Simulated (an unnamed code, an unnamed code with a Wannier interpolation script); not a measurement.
# Settings in Wannier-interpolated G0W0: P (puckered monolayer)

How do the Wannier model and the GW settings move the interpolated bands of P (puckered monolayer)?

Calculated with the unnamed code; maximally localised Wannier functions, PBEsol, plane waves, PAW.

## 1. Starting point

The cell holds 4 atoms: 4 P. Cell: a = 4.415 Å, b = 3.293 Å, c = 27.400 Å, α = 90.0°, β = 90.0°, γ = 90.0°. Vacuum lies along c.

The structure was relaxed with PBEsol. The structure was generated from a model, not taken from a measurement. The runs that relaxed it are not among those shown. The default PAW set here is soft_2. Its files were made with PBE. The Coulomb interaction is cut off across the vacuum.

## 2. Wannier model on 20×24×1

input.yaml reads:

```yaml
crystal:
  lattice:
    - [4.4152197217, 0.0, 0.0]
    - [0.0, 3.2926992433, 0.0]
    - [0.0, 0.0, 27.4]
  atoms:
    - { symbol: P, position: [0.0820515659, 0.0, 0.5386106239] }
    - { symbol: P, position: [0.4179484341, 0.5, 0.5386106239] }
    - { symbol: P, position: [0.5820515659, 0.5, 0.4613893761] }
    - { symbol: P, position: [0.9179484341, 0.0, 0.4613893761] }
  periodic: [true, true, false]
kpoints:
  mp_grid: { grid: [10, 12, 1] }
hamiltonian:
  xc: pbesol
scf:
  occupations: { method: fixed }
  n_extra_bands: 195
output:
  wannier:
    kmesh: [20, 24, 1]
    projections: [{ species: P, l: s, shell: 3 }, { species: P, l: p, shell: 3 }]
    minimise: true
    write_hr: true
    seedname: w
    conv_tol: 1.0e-07
    max_iter: 4000
    disentanglement:
      window: [-20.35, 1.76]
      frozen_window: [-20.35, -1.54]
      conv_tol: 1.0e-08
```

Command:

```
dft run input.yaml --threads 3 --pin off --max-ram 92160MiB --backend cuda --events-out ev --progress --plain --runs-dir out --devices 1 --max-vram 13GiB  # rebuilt from the run's record
```

Numbers of over 12 decimals in the logs are rounded to 6 here.

The program printed:

```text
scf.n_extra_bands = 195 over 10 filled bands (N_el = 20.0): the run solves 205 bands
GPUs: using 1 of 1 available (devices: 1).
Engine: dft, x86_64-unknown-linux-gnu
Pseudopotentials: kind: paw
Pseudopotential: P, paw, valence charge 5, recommended cutoff 420 eV (normal), P.paw
Functional definition: PBEsol
  exchange = pbesol_x
  correlation = pbesol_c
device memory: the entry about to start is reckoned to put 7.9 GiB on a device that reports 64.9 GiB free (of which the cap on the GPU budget leaves the run 13.0 GiB)
GPU FFT provider: cuFFT
GPU libraries: cuBLAS 13.8.2, cuFFT 12.4.0, cuSOLVER 12.3.4
Crystal: 4 atoms, lattice volume = 398.341 Å³
Basis set: ecut = 420 eV, 7839 PW (Γ)
Bands: 205, of which v1, the nominal top of the filled ones, is band 10 counted from 1 (9 counted from 0)
Symmetry: 8 space group operations
Space group: Pmna (ITA 53), of the structure as read, at distance tolerance 7.4e-5 Å
k-points: 42 of 120
Non-local potential: P, projectors of the file, l = 0: 2, l = 1: 2, l = 2: 2
PAW form: soft (Blöchl's): semilocal exchange-correlation on the pseudo side does not see the compensation charge
PAW frozen core: P, regenerated for the run's functional, and the local potential with it (the file was generated under x = pbe(κ = 0.804, μ = 0.219515), c = pbe(β = 0.066725))
PAW one-centre angular grid: P, 110 points (default); XC on 64 Gauss nodes
Initial density: superposition of atomic densities (neutral atoms: chi_scale 0, normalization atom), corrected by the library's trained network
Initial wavefunctions: pseudopotential atomic-orbital guess
GPU buffer pool allocated for 138240 grid points (all kernels)
GPU transforms: local potential and band sums: pruned to the plane-wave sphere, on 30×24×192
Functional: x = pbesol(κ = 0.804, μ = 0.123457), c = pbesol(β = 0.046)
SCF iter   1: F=—  HF=-2959.931915 eV  |F-HF|=—  |Δ(HF+E_count)|=         —  Δρ=1.58e-3  dr2=1.17e-2  ethr=1.77e-3  ⟨swp⟩=5.9  Hψ=31751  notcnv=0  defer=8102
preconditioner: auto → Resta (q_TF=auto, 1.657 Å⁻¹)  ε∞=1.1  [insulator: Δε(μ)=0.676 eV  Ē_g=30.855 eV  n_scr=28 (ndim 8)  ℏωp=8.3 eV  f_vac=0.756  ε∞_Penn≈1.1  vacuum switching on, ρ_ref=6.9e-2 e/Å³]
SCF iter   2: F=—  HF=-2959.930202 eV  |F-HF|=—  |Δ(HF+E_count)|=   1.71e-3  Δρ=6.42e-4  dr2=1.49e-3  ethr=5.87e-5  ⟨swp⟩=2.9  Hψ=10291  notcnv=0  defer=8105
SCF iter   3: F=—  HF=-2959.930253 eV  |F-HF|=—  |Δ(HF+E_count)|=   5.07e-5  Δρ=2.33e-4  dr2=3.96e-4  ethr=7.45e-6  ⟨swp⟩=2.8  Hψ=1234  notcnv=0  defer=8106
SCF iter   4: F=—  HF=-2959.930216 eV  |F-HF|=—  |Δ(HF+E_count)|=   3.64e-5  Δρ=9.23e-5  dr2=3.27e-5  ethr=1.98e-6  ⟨swp⟩=2.6  Hψ=1070  notcnv=0  defer=8105
SCF iter   5: F=—  HF=-2959.930314 eV  |F-HF|=—  |Δ(HF+E_count)|=   9.75e-5  Δρ=3.05e-5  dr2=1.63e-6  ethr=1.63e-7  ⟨swp⟩=3.0  Hψ=1236  notcnv=0  defer=8057
SCF iter   6: F=-2959.930318 eV  HF=-2959.930318 eV  |F-HF|=6.72e-8  |Δ(HF+E_count)|=   4.75e-6  Δρ=3.86e-6  dr2=4.76e-8  ethr=5.00e-10  ⟨swp⟩=26.6  Hψ=140132  notcnv=0
SCF 1 converged in 6 iterations: F = -2959.930318 eV  dr2 = 4.76e-8
[...]
device memory: the entry about to start is reckoned to put 6.9 GiB (of the 8.0 GiB reckoned in all, the device holds 1.1 GiB already) on a device that reports 52.6 GiB free (of which the cap on the GPU budget leaves the run 12.0 GiB)
NSCF: frozen V_eff on 42 k-points
[...]
device memory: the entry about to start is reckoned to put 9.1 GiB on a device that reports 53.4 GiB free (of which the cap on the GPU budget leaves the run 13.0 GiB)
NSCF: frozen V_eff on 145 k-points
the Wannier pass solved 145 of the 480 points of its mesh, and has the states at the others by symmetry: states obtained by the crystal's operations at points that were solved too leave a residual of 4.64e-13 eV (read by the count's bands and the next), within 1.67e-5 eV
SCF converged after 6 iterations
Free energy (F): -2959.930318 eV
Harris-Foulkes:  -2959.930318 eV  (|F-HF|=6.72e-8)
Internal energy: -2959.930318 eV  (E = F + TS)
E sigma→0 (E₀):  -2959.930318 eV
Fermi energy:    -4.932178 eV
--- Per-component energies (eV) ---
  E_band       = -223.788072
  E_kinetic    = 280.150806
  E_local      = -13863.038137  (includes V_loc(G=0)·N_el)
  E_nonlocal   = 136.501335
  E_hartree    = 6747.236591
  E_xc         = -242.921027
  E_vxc        = -241.259024  (∫ρ·V_xc dr)
  E_paw        = -2216.503699  (= ΣΔE_a)
  E_vpaw       = -30.609212  (= ΣTr[D̂ρ^β])
  E_aug_tail   = 0.000012  (compensation charges beyond the density's cutoff)
  E_ewald      = 6198.459417
  E_core_change = 0.184384  (= ΣΔE_core)
  E_smearing   = -0.000000  (= −TS)
  E_closure    = 0.000000  (closes the sum)
  Σ components = -2959.930318   (vs F -2959.930318, Δ=0.00e0)
--- Band table (eV; the first three rows and the last of 42) ---
  k-point 0: bands = [... 6 lower, -8.4731, -6.8571, -6.7318, -4.9322, -4.2408, -3.5043, -2.2911, -1.4988 (-1.4988°), ... 191 higher]
  k-point 1: bands = [... 6 lower, -8.9385, -7.1987, -6.8125, -4.9333, -4.1602, -2.8199, -1.9957, -1.6266 (-1.6265°), ... 191 higher]
  k-point 2: bands = [... 6 lower, -9.4423, -7.8097, -6.7069, -5.0690, -3.9201, -2.9550, -1.2112 (-1.2112°), -0.8033 (-0.8033°), ... 191 higher]
  k-point 41: bands = [... 6 lower, -9.8811, -9.8811, -6.2591, -6.2591, -2.5866, -2.5866, -0.6731, -0.6731, ... 191 higher]
  ° read free of the cell's end (the report's vacuum.weakly_bound_levels)
```

Run time: 72 s. Hardware: 1 × NVIDIA H100 80GB HBM3 (shared by 6 runs) with 3 threads of AMD EPYC 7R13 (Zen 3), shared host; peak memory 2.8 GiB.

Reading the cycles: dr2 is the Hartree energy of the density residual (eV), the measure of convergence; HF is the Harris–Foulkes estimate of the energy, which meets the free energy F at convergence.

The run ended with an error after its SCF cycle had converged; no result of it is taken.

## 3. Wannier model on 20×24×1

Localised functions give a small Hamiltonian that interpolates between mesh points at no cost.

Changes to input.yaml since step 2:

```diff
@@ -28,3 +28,3 @@
     disentanglement:
-      window: [-20.35, 1.76]
+      window: [-20.35, 3.48]
       frozen_window: [-20.35, -1.54]
```

The program printed:

```text
[...]
GPUs: using 1 of 1 available (devices: 1).
[...]
GPU FFT provider: cuFFT
GPU libraries: cuBLAS 13.8.2, cuFFT 12.4.0, cuSOLVER 12.3.4
Crystal: 4 atoms, lattice volume = 398.341 Å³
Basis set: ecut = 420 eV, 7839 PW (Γ)
Bands: 205, of which v1, the nominal top of the filled ones, is band 10 counted from 1 (9 counted from 0)
Symmetry: 8 space group operations
[...]
k-points: 42 of 120
[...]
GPU buffer pool allocated for 138240 grid points (all kernels)
[...]
SCF iter   1: F=—  HF=-2959.931915 eV  |F-HF|=—  |Δ(HF+E_count)|=         —  Δρ=1.58e-3  dr2=1.17e-2  ethr=1.77e-3  ⟨swp⟩=5.9  Hψ=31751  notcnv=0  defer=8102
[...]
SCF iter   6: F=-2959.930318 eV  HF=-2959.930318 eV  |F-HF|=6.72e-8  |Δ(HF+E_count)|=   4.75e-6  Δρ=3.86e-6  dr2=4.76e-8  ethr=5.00e-10  ⟨swp⟩=26.6  Hψ=140132  notcnv=0
SCF 1 converged in 6 iterations: F = -2959.930318 eV  dr2 = 4.76e-8
[...]
NSCF: frozen V_eff on 42 k-points
[...]
SCF converged after 6 iterations
Free energy (F): -2959.930318 eV
[...]
Internal energy: -2959.930318 eV  (E = F + TS)
E sigma→0 (E₀):  -2959.930318 eV
Fermi energy:    -4.932178 eV
[...]
--- Band table (eV; the first three rows and the last of 42) ---
  k-point 0: bands = [... 6 lower, -8.4731, -6.8571, -6.7318, -4.9322, -4.2408, -3.5043, -2.2911, -1.4988 (-1.4988°), ... 191 higher]
  k-point 1: bands = [... 6 lower, -8.9385, -7.1987, -6.8125, -4.9333, -4.1602, -2.8199, -1.9957, -1.6266 (-1.6265°), ... 191 higher]
  k-point 2: bands = [... 6 lower, -9.4423, -7.8097, -6.7069, -5.0690, -3.9201, -2.9550, -1.2112 (-1.2112°), -0.8033 (-0.8033°), ... 191 higher]
  k-point 41: bands = [... 6 lower, -9.8811, -9.8811, -6.2591, -6.2591, -2.5866, -2.5866, -0.6731, -0.6731, ... 191 higher]
  ° read free of the cell's end (the report's vacuum.weakly_bound_levels)
Wannier search: line search 1 of at most 4000: gauge-dependent spread (as the search counts it) 9.9565262 Å², largest recent change 2.9e0 Å² and fall left 1.5e-3 Å² against conv_tol 1.0e-7 Å², 0 stops escaped
```

Run time: 77 s. Hardware: 1 × NVIDIA H100 80GB HBM3 (shared by 6 runs) with 3 threads; peak memory 2.8 GiB.

Numbers from this step:

```
gauge-invariant spread     : 31.90 Å²
diagonal spread            : 0.1622 Å²
off-diagonal spread        : 4.475 Å²
total spread               : 36.53 Å²
least projectability       : 0.5154
localisation steps         : 32
disentanglement steps      : 493
r.m.s. interpolation error : 2.55e-4 eV
r.m.s. error near the gap  : 3.61e-4 eV
```

Near the gap the model misses directly solved bands by 0.4 meV r.m.s. and by 4 meV at most in the window tested. This tests the starting bands, not the corrections carried with them.

Frozen up to 3.38 eV; above it the model need not follow the bands. The electronic bands at the labelled points (eV, zero at the valence-band top; v1 is the highest filled band, c1 the lowest empty one):

| point | v4 | v3 | v2 | v1 | c1 | c2 | c3 | c4 |
| --- | --- | --- | --- | --- | --- | --- | --- | --- |
| Γ | -3.55 | -1.93 | -1.81 | -0.01 | 0.69 | 1.42 | 2.63 | 3.43 |
| halfway | -3.28 | -2.00 | -1.49 | -0.57 | 1.67 | 2.00 | 2.03 | 3.11 |
| X | -2.62 | -2.62 | -1.06 | -1.06 | 2.02 | 2.02 | 3.41 | 3.41 |
| halfway | -2.96 | -2.96 | -1.52 | -1.52 | 2.81 | 2.81 | 3.62 | 3.62 |
| S | -4.96 | -4.96 | -1.33 | -1.33 | 2.34 | 2.34 | 4.25 | 4.25 |
| halfway | -3.84 | -3.84 | -1.45 | -1.45 | 1.70 | 1.70 | 3.01 | 3.01 |
| Y | -2.77 | -2.77 | -2.08 | -2.08 | 1.21 | 1.21 | 1.84 | 1.84 |
| halfway | -4.16 | -2.98 | -1.73 | -0.48 | 1.15 | 1.40 | 3.15 | 3.60 |
| Γ | -3.55 | -1.93 | -1.81 | -0.01 | 0.69 | 1.42 | 2.63 | 3.43 |

The same for Kohn-Sham, solved directly:

| point | v4 | v3 | v2 | v1 | c1 | c2 | c3 | c4 |
| --- | --- | --- | --- | --- | --- | --- | --- | --- |
| Γ | -3.55 | -1.93 | -1.81 | -0.01 | 0.68 | 1.42 | 2.63 | 3.43 |
| X | -2.62 | -2.62 | -1.06 | -1.06 | 2.02 | 2.02 | 3.41 | 3.41 |
| S | -4.96 | -4.96 | -1.33 | -1.33 | 2.34 | 2.34 | 4.25 | 4.25 |
| Y | -2.77 | -2.77 | -2.08 | -2.08 | 1.21 | 1.21 | 1.84 | 1.84 |
| Γ | -3.55 | -1.93 | -1.81 | -0.01 | 0.68 | 1.42 | 2.63 | 3.43 |

## 4. Wannier model on 10×12×1

Changes to input.yaml since step 3:

```diff
@@ -20,3 +20,3 @@
   wannier:
-    kmesh: [20, 24, 1]
+    kmesh: [10, 12, 1]
     projections: [{ species: P, l: s, shell: 3 }, { species: P, l: p, shell: 3 }]
```

The program printed:

```text
[...]
GPUs: using 1 of 1 available (devices: 1).
[...]
GPU FFT provider: cuFFT
GPU libraries: cuBLAS 13.8.2, cuFFT 12.4.0, cuSOLVER 12.3.4
Crystal: 4 atoms, lattice volume = 398.341 Å³
Basis set: ecut = 420 eV, 7839 PW (Γ)
Bands: 205, of which v1, the nominal top of the filled ones, is band 10 counted from 1 (9 counted from 0)
Symmetry: 8 space group operations
[...]
k-points: 42 of 120
[...]
GPU buffer pool allocated for 138240 grid points (all kernels)
[...]
SCF iter   1: F=—  HF=-2959.931915 eV  |F-HF|=—  |Δ(HF+E_count)|=         —  Δρ=1.58e-3  dr2=1.17e-2  ethr=1.77e-3  ⟨swp⟩=5.9  Hψ=31751  notcnv=0  defer=8102
[...]
SCF iter   6: F=-2959.930318 eV  HF=-2959.930318 eV  |F-HF|=6.72e-8  |Δ(HF+E_count)|=   4.75e-6  Δρ=3.86e-6  dr2=4.76e-8  ethr=5.00e-10  ⟨swp⟩=26.6  Hψ=140132  notcnv=0
SCF 1 converged in 6 iterations: F = -2959.930318 eV  dr2 = 4.76e-8
[...]
SCF converged after 6 iterations
Free energy (F): -2959.930318 eV
[...]
Internal energy: -2959.930318 eV  (E = F + TS)
E sigma→0 (E₀):  -2959.930318 eV
Fermi energy:    -4.932178 eV
[...]
--- Band table (eV; the first three rows and the last of 42) ---
  k-point 0: bands = [... 6 lower, -8.4731, -6.8571, -6.7318, -4.9322, -4.2408, -3.5043, -2.2911, -1.4988 (-1.4988°), ... 191 higher]
  k-point 1: bands = [... 6 lower, -8.9385, -7.1987, -6.8125, -4.9333, -4.1602, -2.8199, -1.9957, -1.6266 (-1.6265°), ... 191 higher]
  k-point 2: bands = [... 6 lower, -9.4423, -7.8097, -6.7069, -5.0690, -3.9201, -2.9550, -1.2112 (-1.2112°), -0.8033 (-0.8033°), ... 191 higher]
  k-point 41: bands = [... 6 lower, -9.8811, -9.8811, -6.2591, -6.2591, -2.5866, -2.5866, -0.6731, -0.6731, ... 191 higher]
  ° read free of the cell's end (the report's vacuum.weakly_bound_levels)
[...]
```

Run time: 32 s. Hardware: 1 × NVIDIA H100 80GB HBM3 (shared by 6 runs) with 3 threads; peak memory 1.5 GiB; 65 s of CPU time.

This step gave:

```yaml
gauge_invariant_spread: 30.01 Å²
diagonal_spread: 0.1545 Å²
off_diagonal_spread: 4.738 Å²
total_spread: 34.90 Å²
least_projectability: 0.5596
localisation_steps: 33
disentanglement_steps: 168
r_m_s_interpolation_error: 0.002805 eV
r_m_s_error_near_the_gap: 0.004171 eV
```

Near the gap the model misses directly solved bands by 4.2 meV r.m.s. and by 37 meV at most in the window tested. This tests the starting bands, not the corrections carried with them.

Frozen up to 3.38 eV; above it the model need not follow the bands. The electronic bands at the labelled points (eV, zero at the valence-band top; v1 is the highest filled band, c1 the lowest empty one):

| point | v4 | v3 | v2 | v1 | c1 | c2 | c3 | c4 |
| --- | --- | --- | --- | --- | --- | --- | --- | --- |
| Γ | -3.55 | -1.93 | -1.81 | -0.01 | 0.69 | 1.42 | 2.63 | 3.43 |
| halfway | -3.28 | -2.00 | -1.49 | -0.57 | 1.67 | 2.00 | 2.03 | 3.11 |
| X | -2.62 | -2.62 | -1.06 | -1.06 | 2.02 | 2.02 | 3.41 | 3.41 |
| halfway | -2.96 | -2.96 | -1.52 | -1.52 | 2.81 | 2.81 | 3.63 | 3.63 |
| S | -4.96 | -4.96 | -1.33 | -1.33 | 2.34 | 2.34 | 4.25 | 4.25 |
| halfway | -3.84 | -3.84 | -1.45 | -1.45 | 1.70 | 1.70 | 3.01 | 3.01 |
| Y | -2.77 | -2.77 | -2.08 | -2.08 | 1.21 | 1.21 | 1.84 | 1.84 |
| halfway | -4.16 | -2.98 | -1.73 | -0.48 | 1.15 | 1.40 | 3.15 | 3.60 |
| Γ | -3.55 | -1.93 | -1.81 | -0.01 | 0.69 | 1.42 | 2.63 | 3.43 |

The same for Kohn-Sham, solved directly:

(Unchanged from step 3.)

## 5. A faulty Wannier input

Changes to input.yaml since step 4:

```diff
@@ -27,5 +27,2 @@
     max_iter: 4000
-    disentanglement:
-      window: [-20.35, 3.48]
-      frozen_window: [-20.35, -1.54]
-      conv_tol: 1.0e-08
+    disentanglement: { window: [-20.35, 3.48] }
```

The program printed:

```text
[...]
GPUs: using 1 of 1 available (devices: 1).
[...]
GPU FFT provider: cuFFT
GPU libraries: cuBLAS 13.8.2, cuFFT 12.4.0, cuSOLVER 12.3.4
Crystal: 4 atoms, lattice volume = 398.341 Å³
Basis set: ecut = 420 eV, 7839 PW (Γ)
Bands: 205, of which v1, the nominal top of the filled ones, is band 10 counted from 1 (9 counted from 0)
Symmetry: 8 space group operations
[...]
k-points: 42 of 120
[...]
GPU buffer pool allocated for 138240 grid points (all kernels)
[...]
SCF iter   1: F=—  HF=-2959.931915 eV  |F-HF|=—  |Δ(HF+E_count)|=         —  Δρ=1.58e-3  dr2=1.17e-2  ethr=1.77e-3  ⟨swp⟩=5.9  Hψ=31751  notcnv=0  defer=8102
[...]
SCF iter   6: F=-2959.930318 eV  HF=-2959.930318 eV  |F-HF|=6.72e-8  |Δ(HF+E_count)|=   4.75e-6  Δρ=3.86e-6  dr2=4.76e-8  ethr=5.00e-10  ⟨swp⟩=26.6  Hψ=140132  notcnv=0
SCF 1 converged in 6 iterations: F = -2959.930318 eV  dr2 = 4.76e-8
[...]
SCF converged after 6 iterations
Free energy (F): -2959.930318 eV
[...]
Internal energy: -2959.930318 eV  (E = F + TS)
E sigma→0 (E₀):  -2959.930318 eV
Fermi energy:    -4.932178 eV
[...]
--- Band table (eV; the first three rows and the last of 42) ---
  k-point 0: bands = [... 6 lower, -8.4731, -6.8571, -6.7318, -4.9322, -4.2408, -3.5043, -2.2911, -1.4988 (-1.4988°), ... 191 higher]
  k-point 1: bands = [... 6 lower, -8.9385, -7.1987, -6.8125, -4.9333, -4.1602, -2.8199, -1.9957, -1.6266 (-1.6265°), ... 191 higher]
  k-point 2: bands = [... 6 lower, -9.4423, -7.8097, -6.7069, -5.0690, -3.9201, -2.9550, -1.2112 (-1.2112°), -0.8033 (-0.8033°), ... 191 higher]
  k-point 41: bands = [... 6 lower, -9.8811, -9.8811, -6.2591, -6.2591, -2.5866, -2.5866, -0.6731, -0.6731, ... 191 higher]
  ° read free of the cell's end (the report's vacuum.weakly_bound_levels)
[...]
```

Run time: 52 s. Hardware: 1 × NVIDIA H100 80GB HBM3 (shared by 6 runs) with 3 threads; peak memory 1.5 GiB; 2.1 min of CPU time.

This step gave:

```yaml
gauge_invariant_spread: 26.49 Å²
diagonal_spread: 0.08738 Å²
off_diagonal_spread: 3.862 Å²
total_spread: 30.44 Å²
least_projectability: 0.6010
localisation_steps: 32
disentanglement_steps: 481
r_m_s_interpolation_error: 0.08521 eV
r_m_s_error_near_the_gap: 0.1321 eV
```

[end of part 1 of 2]

[Paths, hosts, dates, memory and timing lines, banners, echoed tables and standing remarks are left out of the program output.]

[Logs are printed without paths, hosts, clocks, repeated set-up lines and the standing remarks that a program may print on its own settings, such as how far it seeks lower states.]

[Runs of the session that timed out or met a known fault of the program may be left out.]

[Hosts, paths, dates, database ids (printed as entryN), source tags and the programs' standing remarks are cut or masked in the printed files.]
